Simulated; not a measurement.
# Fe(100) / 1 layer MgO / Fe(100): current against voltage, part 2 of 3

Aim: the current through Fe(100) / 1 layer MgO / Fe(100) against voltage, with the density solved under bias.

unnamed code; plane-wave DFT, PBE+D3(BJ), PAW files, collinear spin; relaxation of a short slab with its lowest layers held; PAW set soft_1 (the session's first sound run).

So far. Step 2 (Relaxing the junction's middle): The largest force component on a free atom ends at 0.025 eV/Å, under the tolerance of 0.03, after 10 steps.

### Step 3. Current against voltage

Bulk layers are now laid under and over the relaxed middle, so that the leads repeat exactly. The density is solved on a 7×7 mesh with one point along the slab's normal, since vacuum closes the cell; the transmission takes a finer 20×20 mesh, because tunnelling weighs small parts of the zone. The current is taken at 300 K, and the energy step of 0.036 eV resolves that Fermi function; the density is filled with the wider smearing of 0.1 eV, which the coarser mesh needs. The outer part of each lead acts as a reservoir.

This step: plane-wave DFT, PBE, PAW files, collinear spin; density and current solved under bias between two reservoirs (Landauer), middle relaxed in a short slab, bulk layers laid on; PAW set soft_1.

System of this step: Fe(100) / 1 layer MgO / Fe(100). The cell holds 33 atoms: 31 Fe, 1 O and 1 Mg. Cell: a = 2.866 Å, b = 2.866 Å, c = 59.583 Å, α = 90.0°, β = 90.0°, γ = 90.0°. It derives from MgO and Fe. Regions: left lead, 16 atoms (16 Fe); barrier, 2 atoms (1 O and 1 Mg); right lead, 15 atoms (15 Fe). Vacuum lies along c.

Contents of input.yaml:

```yaml
crystal:
  lattice:
    - [2.8665, 0.0, 0.0]
    - [0.0, 2.8665, 0.0]
    - [0.0, 0.0, 59.5829745833]
  atoms:
    - { symbol: Fe, position: [0.5, 0.5, 0.1174832248], spin: 3.0 }
    - { symbol: Fe, position: [0.0, 0.0, 0.1415379151], spin: 3.0 }
    - { symbol: Fe, position: [0.5, 0.5, 0.1655926054], spin: 3.0 }
    - { symbol: Fe, position: [0.0, 0.0, 0.1896472957], spin: 3.0 }
    - { symbol: Fe, position: [0.5, 0.5, 0.213701986], spin: 3.0 }
    - { symbol: Fe, position: [0.0, 0.0, 0.2377566763], spin: 3.0 }
    - { symbol: Fe, position: [0.5, 0.5, 0.2618113666], spin: 3.0 }
    - { symbol: Fe, position: [0.0, 0.0, 0.2858660569], spin: 3.0 }
    - { symbol: Fe, position: [0.5, 0.5, 0.3099207471], spin: 3.0 }
    - { symbol: Fe, position: [0.0, 0.0, 0.3339754374], spin: 3.0 }
    - { symbol: Fe, position: [0.5, 0.5, 0.3580301277], spin: 3.0 }
    - { symbol: Fe, position: [0.0, 0.0, 0.382084818], spin: 3.0 }
    - { symbol: Fe, position: [0.5, 0.5, 0.4061395083], spin: 3.0 }
    - { symbol: Fe, position: [0.0, 0.0, 0.4301941986], spin: 3.0 }
    - { symbol: Fe, position: [0.5, 0.5, 0.4553083252], spin: 3.0 }
    - { symbol: Fe, position: [0.0, 0.0, 0.4772375028], spin: 3.0 }
    - { symbol: O, position: [0.0, 0.0, 0.512665827] }
    - { symbol: Mg, position: [0.5, 0.5, 0.5126271291] }
    - { symbol: Fe, position: [0.0, 0.0, 0.5479523573], spin: 3.0 }
    - { symbol: Fe, position: [0.5, 0.5, 0.5698058014], spin: 3.0 }
    - { symbol: Fe, position: [0.0, 0.0, 0.5938604917], spin: 3.0 }
    - { symbol: Fe, position: [0.5, 0.5, 0.617915182], spin: 3.0 }
    - { symbol: Fe, position: [0.0, 0.0, 0.6419698723], spin: 3.0 }
    - { symbol: Fe, position: [0.5, 0.5, 0.6660245626], spin: 3.0 }
    - { symbol: Fe, position: [0.0, 0.0, 0.6900792529], spin: 3.0 }
    - { symbol: Fe, position: [0.5, 0.5, 0.7141339431], spin: 3.0 }
    - { symbol: Fe, position: [0.0, 0.0, 0.7381886334], spin: 3.0 }
    - { symbol: Fe, position: [0.5, 0.5, 0.7622433237], spin: 3.0 }
    - { symbol: Fe, position: [0.0, 0.0, 0.786298014], spin: 3.0 }
    - { symbol: Fe, position: [0.5, 0.5, 0.8103527043], spin: 3.0 }
    - { symbol: Fe, position: [0.0, 0.0, 0.8344073946], spin: 3.0 }
    - { symbol: Fe, position: [0.5, 0.5, 0.8584620849], spin: 3.0 }
    - { symbol: Fe, position: [0.0, 0.0, 0.8825167752], spin: 3.0 }
magnetization:
  spin_polarized: true
kpoints:
  mp_grid: { grid: [7, 7, 1] }
hamiltonian:
  xc: pbe
  pseudopotentials: { kind: paw, paw: { folder: soft_1 } }
scf:
  occupations: { method: fermi_dirac, width: 0.1 }
  max_iter: 80
output:
  current_voltage:
    leads: [[5, 7], [26, 28]]
    bias: [0.25, 0.5, 1.0]
    kmesh: [20, 20]
    de: 0.036
    electrode_ends: [15, 18]
  write_potential: true
  write_density: true
  volumetric_format: npy
  elf: true
```

Launch:

```bash
> dft run input.yaml --threads 4 --pin off --max-ram 15360MiB --backend cpu --events-out ev --progress --plain --runs-dir out
```

Numbers of over 12 decimals in the logs are rounded to 6 here.

Output:

```text
[...]
Crystal: 33 atoms, lattice volume = 489.583 Å³
Basis set: ecut = 420 eV, 9571 PW (Γ)
Bands: 363, of which v1, the nominal top of the filled ones, is band 256 counted from 1 (255 counted from 0)
Symmetry: 8 space group operations
[...]
k-points: 10 of 49
[...]
Starting moments: Σ|m| = 93 μB on 31 of 33 sites
[...]
SCF iter   1: F=—  HF=-141384.957393 eV  |F-HF|=—  |Δ(HF+E_count)|=         —  Δρ=8.33e-2 (↑8.33e-2 ↓5.20e-2)  dr2=1.08e2  dr2_m=1.14e1  M=72.791 μB ∫|m|=74.002 μB  β_m=0.30  ethr=3.10e-3  ⟨swp⟩=6.5  Hψ=28587  notcnv=0  defer=567
[...]
SCF iter  17: F=-141384.642150 eV  HF=-141384.642150 eV  |F-HF|=3.01e-8  |Δ(HF+E_count)|=   6.93e-9  Δρ=6.97e-7 (↑6.97e-7 ↓4.35e-7)  dr2=3.09e-8  dr2_m=2.62e-10  M=72.916 μB ∫|m|=76.626 μB  ethr=5.85e-12  ⟨swp⟩=12.7  Hψ=39410  notcnv=0
SCF 1 converged in 17 iterations: F = -141384.642150 eV  dr2 = 3.09e-8
[...]
bias +0 V, iteration  1: dr2 2.80e-1 eV, mean Fermi level 12.8438 eV
bias +0 V, iteration  2: dr2 1.51e-1 eV, mean Fermi level 12.8467 eV
bias +0 V, iteration  3: dr2 3.36e-3 eV, mean Fermi level 12.8421 eV
bias +0 V, iteration  4: dr2 6.25e-4 eV, mean Fermi level 12.8479 eV
bias +0 V, iteration  5: dr2 1.58e-3 eV, mean Fermi level 12.8461 eV
bias +0 V, iteration  6: dr2 7.54e-4 eV, mean Fermi level 12.8464 eV
bias +0 V, iteration  7: dr2 4.75e-4 eV, mean Fermi level 12.8467 eV
bias +0 V, iteration  8: dr2 7.13e-5 eV, mean Fermi level 12.8472 eV
bias +0 V, iteration  9: dr2 1.69e-4 eV, mean Fermi level 12.8467 eV
bias +0 V, iteration 10: dr2 1.39e-4 eV, mean Fermi level 12.8469 eV
bias +0 V, iteration 11: dr2 7.56e-5 eV, mean Fermi level 12.8469 eV
bias +0 V, iteration 12: dr2 4.36e-5 eV, mean Fermi level 12.8471 eV
bias +0 V, iteration 13: dr2 5.03e-6 eV, mean Fermi level 12.8469 eV
bias +0 V, iteration 14: dr2 1.13e-6 eV, mean Fermi level 12.8470 eV
bias +0 V, iteration 15: dr2 4.78e-7 eV, mean Fermi level 12.8470 eV
bias +0 V, iteration 16: dr2 1.10e-6 eV, mean Fermi level 12.8470 eV
bias +0 V, iteration 17: dr2 4.71e-7 eV, mean Fermi level 12.8470 eV
bias +0 V, iteration 18: dr2 7.62e-8 eV, mean Fermi level 12.8470 eV
bias +0.25 V, iteration  1: dr2 2.49e2 eV, mean Fermi level 12.8510 eV
bias +0.25 V, iteration  2: dr2 1.51e1 eV, mean Fermi level 12.8427 eV
bias +0.25 V, iteration  3: dr2 1.93e-1 eV, mean Fermi level 12.8437 eV
bias +0.25 V, iteration  4: dr2 4.16e-1 eV, mean Fermi level 12.8491 eV
bias +0.25 V, iteration  5: dr2 2.09e-1 eV, mean Fermi level 12.8392 eV
bias +0.25 V, iteration  6: dr2 6.44e-2 eV, mean Fermi level 12.8498 eV
bias +0.25 V, iteration  7: dr2 1.21e-1 eV, mean Fermi level 12.8422 eV
bias +0.25 V, iteration  8: dr2 1.64e-2 eV, mean Fermi level 12.8477 eV
bias +0.25 V, iteration  9: dr2 7.41e-3 eV, mean Fermi level 12.8454 eV
bias +0.25 V, iteration 10: dr2 4.59e-3 eV, mean Fermi level 12.8469 eV
bias +0.25 V, iteration 11: dr2 1.02e-3 eV, mean Fermi level 12.8465 eV
bias +0.25 V, iteration 12: dr2 2.83e-4 eV, mean Fermi level 12.8462 eV
bias +0.25 V, iteration 13: dr2 2.21e-4 eV, mean Fermi level 12.8462 eV
bias +0.25 V, iteration 14: dr2 7.43e-5 eV, mean Fermi level 12.8462 eV
bias +0.25 V, iteration 15: dr2 5.37e-6 eV, mean Fermi level 12.8461 eV
bias +0.25 V, iteration 16: dr2 2.53e-5 eV, mean Fermi level 12.8461 eV
bias +0.25 V, iteration 17: dr2 8.82e-6 eV, mean Fermi level 12.8462 eV
bias +0.25 V, iteration 18: dr2 4.74e-6 eV, mean Fermi level 12.8462 eV
bias +0.25 V, iteration 19: dr2 2.21e-6 eV, mean Fermi level 12.8462 eV
bias +0.25 V, iteration 20: dr2 8.30e-7 eV, mean Fermi level 12.8462 eV
bias +0.25 V, iteration 21: dr2 7.09e-7 eV, mean Fermi level 12.8462 eV
bias +0.25 V, iteration 22: dr2 1.30e-7 eV, mean Fermi level 12.8462 eV
[...]
bias +1 V, iteration  7: dr2 6.31e-3 eV, mean Fermi level 12.8367 eV
bias +1 V, iteration  8: dr2 2.12e-3 eV, mean Fermi level 12.8363 eV
bias +1 V, iteration  9: dr2 6.59e-4 eV, mean Fermi level 12.8366 eV
bias +1 V, iteration 10: dr2 2.85e-5 eV, mean Fermi level 12.8368 eV
bias +1 V, iteration 11: dr2 1.92e-5 eV, mean Fermi level 12.8368 eV
bias +1 V, iteration 12: dr2 6.18e-6 eV, mean Fermi level 12.8367 eV
bias +1 V, iteration 13: dr2 1.65e-5 eV, mean Fermi level 12.8367 eV
bias +1 V, iteration 14: dr2 1.47e-6 eV, mean Fermi level 12.8367 eV
bias +1 V, iteration 15: dr2 3.29e-6 eV, mean Fermi level 12.8367 eV
bias +1 V, iteration 16: dr2 1.29e-6 eV, mean Fermi level 12.8367 eV
bias +1 V, iteration 17: dr2 1.42e-7 eV, mean Fermi level 12.8367 eV
bias +1 V, iteration 18: dr2 2.45e-8 eV, mean Fermi level 12.8367 eV
transmission: 450 of 4488 steps passed
transmission: 900 of 4488 steps passed
[...]
transmission: 5016 of 5016 steps passed
[...]
SCF converged after 17 iterations
Magnetization: 72.9164 μB (292.4582 up, 219.5418 down)
Absolute magnetization: 76.6295 μB (∫|ρ↑−ρ↓|, with the PAW one-centre terms)
[...]
Per-site moments (μB) at R_I (Å): [(2.983724, 1.024016), (2.415737, 1.024016), (2.413341, 1.024016), (2.292706, 1.024016), (2.297444, 1.024016), (2.275351, 1.024016), (2.279763, 1.024016), (2.269506, 1.024015), (2.275090, 1.024015), (2.274017, 1.024016), (2.282770, 1.024016), (2.290200, 1.024016), (2.296603, 1.024016), (2.450981, 1.024016), (2.367768, 0.994769), (2.574461, 0.870757), (0.065551, 0.836106), (-0.0070290 [...]
Free energy (F): -141384.642150 eV
[...]
Internal energy: -141383.543117 eV  (E = F + TS)
E sigma→0 (E₀):  -141384.092633 eV
Entropy (-TS):   -1.099033 eV (-33.304 meV/atom)
Fermi energy:    12.840231 eV
[...]
--- Band table (eV; the first three rows and the last of 20) ---
  k-point 0 ↑: bands = [... 252 lower, 11.6565, 11.7228, 11.7254, 11.7440, 11.7440, 11.7580, 11.7719, 11.7805, ... 103 higher]
  k-point 1 ↑: bands = [... 252 lower, 11.6088, 11.6106, 11.6563, 11.7024, 11.7079, 11.7439, 11.7693, 11.7867, ... 103 higher]
  k-point 2 ↑: bands = [... 252 lower, 11.6341, 11.6390, 11.6512, 11.6815, 11.6942, 11.6957, 11.6960, 11.7368, ... 103 higher]
  k-point 9 ↓: bands = [... 252 lower, 14.7500, 14.7729, 14.7739, 14.7787, 14.7864, 14.7875, 14.7937, 14.8052, ... 103 higher]
--- Current–voltage curve ---
  leads      : [5, 7] from 7.00 to 25.63 and [26, 28] from 33.95 to 52.58 Å, reservoirs outside 18.86 and 40.73
  electrodes : end at 28.44 and 32.65 Å
  density    : 382 bands, filled at a thermal energy of 1.000e-1 eV; current at 300 K
  bias (V)   current (A)   every other point   every other energy   edges, levels   drop (V)   electrons moved   misfit (meV)   iterations
        +0      0.0000e0            0.0000e0             0.0000e0        0.0000e0     +0.000            0.00e0           45.0   18
     +0.25     3.8145e-6           3.6804e-6            3.8124e-6       4.6513e-8     +0.229           2.07e-3           46.6   23
      +0.5     7.4697e-6           7.2427e-6            7.4716e-6       6.5032e-8     +0.452           6.07e-3           48.6   19
        +1     1.7253e-5           1.6862e-5            1.7254e-5       1.7404e-7     +0.880           1.47e-2           53.4   18
  At 0 V the conductance is 1.7053e-5 S, 2.0754e14 S/m².
```

Run time: 80 min. Hardware: 4 threads of Arm Neoverse V2, shared host; peak memory 6.6 GiB; 5 h of CPU time.

In the SCF lines HF is the Harris–Foulkes energy and dr2 the Hartree energy of the density residual, in eV; the loop may stop once dr2 is under the threshold and the program's other checks hold. Hψ counts applications of the Hamiltonian.

This step gave:

```
free energy                               : -141384.6421 eV
energy at zero smearing                   : -141384.0926 eV
Fermi energy                              : 12.84 eV
magnetization                             : 72.92 μB
absolute magnetization                    : 76.63 μB
conductance at 0 V                        : 2.08e14 S/m²
conductance at 0 V per cell               : 0.2201 G₀
current at 0.25 V                         : 3.81e-6 A
voltage drop at 0.25 V                    : 0.2289 V
current at 0.5 V                          : 7.47e-6 A
voltage drop at 0.5 V                     : 0.4515 V
current at 1 V                            : 1.73e-5 A
voltage drop at 1 V                       : 0.8798 V
cell area                                 : 8.217 Å²
I/V at the lowest positive bias, per cell : 0.1969 G₀
```

Cell area 8.217 Å². Table of current through one cell by bias:

| bias (V) | I (μA) | current ampere up (μA) | current_ampere down (μA) |
| --- | --- | --- | --- |
| 0.000 | 0 | 0 | 0 |
| 0.250 | 3.81 | 3.01 | 0.802 |
| 0.500 | 7.47 | 6.29 | 1.18 |
| 1.000 | 17.3 | 15.1 | 2.11 |

Curves for up to five of the biases; the window between the two Fermi levels is ±V/2. Transmission per spin, zone mean, spin up against energy, zero at the mean Fermi level; read off at these points:

```csv
energy (eV),0 V,0.25 V,0.5 V,1 V
-0.792,-,-,-,0.246
-0.684,-,-,-,0.280
-0.576,-,-,-,0.325
-0.468,-,-,0.511,0.491
-0.324,-,0.445,0.454,0.479
-0.216,0.408,0.367,0.368,0.434
-0.108,0.319,0.340,0.333,0.406
-0.072,0.329,0.320,0.333,0.396
0.000,0.315,0.304,0.326,0.372
0.108,0.297,0.293,0.297,0.352
0.216,0.285,0.276,0.290,0.337
0.324,-,0.290,0.299,0.316
0.468,-,-,0.298,0.302
0.576,-,-,-,0.299
0.684,-,-,-,0.310
0.792,-,-,-,0.323
```

Curves for up to five of the biases; the window between the two Fermi levels is ±V/2. Transmission per spin, zone mean, spin down against energy, zero at the mean Fermi level; read off at these points:

```csv
energy (eV),0 V,0.25 V,0.5 V,1 V
-0.792,-,-,-,0.0730
-0.684,-,-,-,0.0760
-0.576,-,-,-,0.0703
-0.468,-,-,0.151,0.0765
-0.324,-,0.126,0.129,0.0662
-0.216,0.125,0.123,0.132,0.0543
-0.108,0.142,0.191,0.0646,0.0397
-0.072,0.208,0.100,0.0479,0.0363
0.000,0.131,0.0711,0.0366,0.0303
0.108,0.0761,0.0558,0.0375,0.0293
0.216,0.0752,0.0495,0.0301,0.0306
0.324,-,0.0285,0.0189,0.0579
0.468,-,-,0.0242,0.0770
0.576,-,-,-,0.0253
0.684,-,-,-,0.0278
0.792,-,-,-,0.0206
```

Open channels of the leads at 0 V, zone mean against energy, zero at the Fermi level:

```csv
energy (eV),channels left up,channels_left down,channels right up,channels_right down
-0.288,2.23,1.25,2.23,1.27
-0.252,2.19,1.11,2.19,1.15
-0.216,2.23,1.04,2.21,1.08
-0.180,2.21,1.01,2.25,1.01
-0.144,2.08,0.985,2.08,0.985
-0.108,2.12,0.985,2.08,0.985
-0.072,2.08,0.965,2.08,0.935
-0.036,2.10,0.945,2.08,0.965
0.000,1.97,0.925,1.95,0.925
0.036,1.82,0.825,1.82,0.845
0.072,1.76,0.81,1.75,0.81
0.108,1.58,0.835,1.58,0.835
0.144,1.44,0.815,1.44,0.835
0.180,1.33,0.855,1.29,0.835
0.216,1.18,0.885,1.20,0.895
0.252,1.12,0.935,1.12,0.925
0.288,1.09,0.885,1.09,0.905
```

The Hartree potential energy less that at 0 V, planar mean by z:

| z (Å) | 0.25 V (eV) | 0.5 V (eV) | 1 V (eV) |
| --- | --- | --- | --- |
| 0.0 | -5.0e-4 | -7.0e-4 | -0.0059 |
| 2.5 | 0.0582 | 0.117 | 0.229 |
| 5.0 | 0.113 | 0.227 | 0.448 |
| 7.5 | 0.124 | 0.248 | 0.490 |
| 10.0 | 0.123 | 0.246 | 0.487 |
| 12.5 | 0.121 | 0.241 | 0.474 |
| 15.0 | 0.117 | 0.232 | 0.449 |
| 17.5 | 0.113 | 0.222 | 0.427 |
| 20.0 | 0.112 | 0.217 | 0.409 |
| 22.5 | 0.111 | 0.209 | 0.396 |
| 25.0 | 0.103 | 0.199 | 0.390 |
| 27.5 | 0.0845 | 0.191 | 0.412 |
| 30.0 | 0.00110 | 0.0208 | 0.117 |
| 32.5 | -0.0876 | -0.201 | -0.390 |
| 35.0 | -0.103 | -0.204 | -0.409 |
| 37.5 | -0.111 | -0.223 | -0.449 |
| 40.0 | -0.117 | -0.235 | -0.470 |
| 42.5 | -0.119 | -0.238 | -0.476 |
| 45.0 | -0.120 | -0.240 | -0.483 |
| 47.5 | -0.122 | -0.244 | -0.493 |
| 50.0 | -0.124 | -0.249 | -0.504 |
| 52.5 | -0.126 | -0.252 | -0.510 |
| 55.0 | -0.106 | -0.213 | -0.430 |
| 57.5 | -0.0495 | -0.0991 | -0.202 |

Spin density in the ca plane at fractional y = 0.000, with atoms of Fe and O within 0.2 Å of it.

Ten even steps from '0' (0.0 e/Å³) to '9' (4.9 e/Å³), each cell a mean:
```
00155100001651000037410000000156200002641000
00011000000110000001100000000011000000110000
00000000000000000000000000000000000000000000
00000000000000000000000000000000000000000000
00000000000000000000000000000000000000000000
00000000000000000000000000000000000000000000
00033000000330000013200000000023100001320000
00277200002872000049610000000179400003861000
```
Columns run along c (16.0 Å, from fractional 0.36 to 0.63 of the cell), rows up along a (2.9 Å). Atoms in or near the plane, at fractional coordinates: Fe at (0.38, 0.00), Fe at (0.43, 0.00), Fe at (0.48, 0.00), O at (0.51, 0.00), Fe at (0.55, 0.00), Fe at (0.59, 0.00).

ELF in the ca plane at fractional y = 0.000, with atoms of Fe and O within 0.2 Å of it. It is the smooth field of the valence electrons, not physical close to the nuclei.

Ten even steps from '0' (0.11) to '9' (0.89), each cell a mean:
```
68411202684022137730586771158511203773022137
22112311221133112210388851023212311221133112
00123331001233211000135420001123321001233210
22233233222323332210000000122333232223333332
11233332111233321110012100111233332112333321
11113321111133211100268740011113321111233111
45312312453022125520488871045312312552022125
89511203895112149830573671179621204994021149
```
Columns run along c (16.0 Å, from fractional 0.38 to 0.65 of the cell), rows up along a (2.9 Å). Atoms in or near the plane, at fractional coordinates: Fe at (0.38, 0.00), Fe at (0.43, 0.00), Fe at (0.48, 0.00), O at (0.51, 0.00), Fe at (0.55, 0.00), Fe at (0.59, 0.00), Fe at (0.64, 0.00).

Valence density in the ca plane at fractional y = 0.000, with atoms of Fe and O within 0.2 Å of it. It is the smooth field of the valence electrons, not physical close to the nuclei.

Ten steps, logarithmic in the rise over the least value, from '0' (0 e/Å³) to '9' (27 e/Å³), each cell a mean:
```
02689620026985201379841356521589721137985101
01355310013553101145420134310255311113552100
00111100001111000111100011100011110011111000
00000000000000000000000000000000100000000000
00011100001110000111000000000001110001110000
01233210012331100123310122210133211012331100
01477510015774101267731245421477521125774101
02699720027996211389951367632699721137995101
```
Columns run along c (16.0 Å, from fractional 0.36 to 0.63 of the cell), rows up along a (2.9 Å). Atoms in or near the plane, at fractional coordinates: Fe at (0.38, 0.00), Fe at (0.43, 0.00), Fe at (0.48, 0.00), O at (0.51, 0.00), Fe at (0.55, 0.00), Fe at (0.59, 0.00).

The biased cycles converged, and the potential of a lead differs from one period to the next by at most 53 meV, more than the few hundredths of an eV wanted.

By hand: at 1 V the transmission averages 0.222 per spin between −V/2 and V/2, so I ≈ G0 T V = 7.748×10⁻⁵ S × 0.222 × 1 V = 1.7e-5 A, against 1.7e-5 A from the program's sum.

### Step 4. Slope of the curve

This step: plane-wave DFT, PBE, PAW files, collinear spin; density and current solved under bias between two reservoirs (Landauer), differences of the sweep; PAW set soft_1.

The dI/dV by differences by bias:

```csv
bias (V),dI/dV by differences (G0 a cell)
0.125,0.197
0.375,0.189
0.750,0.253
```

(Continued in part 3 of 3.)

[Logs are printed without paths, hosts, clocks, repeated set-up lines and the standing remarks that a program may print on its own settings, such as how far it seeks lower states.]

[Hosts, paths, dates, database ids (printed as entryN), source tags and the programs' standing remarks are cut or masked in the printed files.]
